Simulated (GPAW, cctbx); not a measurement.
## Reading charge transfer from structure factors

BN, P6_3mc (no. 186), a = 2.5540 Å, b = 2.5540 Å, c = 4.2232 Å, α = 90.00°, β = 90.00°, γ = 120.00°.

| atom | mult. | x | y | z |
| --- | --- | --- | --- | --- |
| N1 | 2 | 1/3 | 2/3 | 0.3759 |
| B1 | 2 | 1/3 | 2/3 | 0.0011 |

The structure was built from the wurtzite structure type, with a starting volume within about 10 % of a database entry's, and then relaxed; it need not be the stable form.

Absolute values of the static structure factors of the conventional cell from DFT (PBE, GPAW) against free spherical atoms, in electrons:

```
hkl  d (Å)  free atoms  crystal
100  2.212        6.61     7.13
002  2.112        9.28    10.02
101  1.959        4.65     5.00
102  1.527        3.49     3.61
110  1.277        8.30     8.31
103  1.188        6.30     6.22
200  1.106        3.72     3.46
112  1.093        5.26     5.10
201  1.070        2.54     2.64
004  1.056        0.97     0.98
```

**Question.** Which way does charge move, and which reflections show it best?

Project each element's phase sum on the total phase. |F| rises if density moves to atoms that scatter in phase and falls if it moves to atoms that scatter against it; the rule is for low angles, since changes of shape take over beyond. Where all elements are in phase the terms compete, and the compactness of the donor's and the acceptor's density matters too.

| hkl | N in phase | B in phase | change (e) | (%) |
| --- | --- | --- | --- | --- |
| 100 | +1.0 | +1.0 | +0.52 | +7.8 |
| 002 | +1.7 | +1.0 | +0.74 | +8.0 |
| 101 | +1.4 | -0.3 | +0.35 | +7.5 |
| 102 | +0.8 | +0.5 | +0.12 | +3.4 |
| 110 | +2.0 | +2.0 | 0.00 | 0.0 |
| 103 | +1.6 | +1.6 | -0.08 | -1.2 |
| 200 | +1.0 | +1.0 | -0.27 | -7.1 |
| 112 | +1.6 | +1.2 | -0.17 | -3.2 |

Low-angle reflections that set elements apart and change by more than 0.05 e: 101. The sign fits a gain of density on N and a loss on B. The best witness is 101, +7.5 %, where N enters with +1.4. The real-space density agrees: Voronoi charges N -0.17, B +0.17 e. The shortest bond, N–B, has Δρ = +0.38 e/Å³ at its midpoint, a covalent bond charge.

What the underlying runs cost (BN), on shared hosts:

| program | run | level | atoms | k-mesh | cutoff | hardware | wall time |
| --- | --- | --- | --- | --- | --- | --- | --- |
| GPAW | relaxation | PBE | 4 | 6×6×4 | 900 eV | 4 MPI ranks of Arm Neoverse N1 | 38 s |
| GPAW | SCF and density | PBE | 4 | 8×8×5 | 550 eV | 4 MPI ranks of Arm Neoverse N1 | 9.6 s |
| cctbx | structure factors | – | – | – | – | 1 thread of Arm Neoverse N1 | 0.48 s |

Each time is that of one step. Some steps read the files of earlier runs, which need not all be listed here.

[Outputs are excerpts: Python notices, other lines and further rows are left out; steps that failed or that the build refused (PBEsol, TPSS) are not shown.]

[Logs are printed without paths, hosts, clocks, repeated set-up lines and the standing remarks that a program may print on its own settings, such as how far it seeks lower states.]
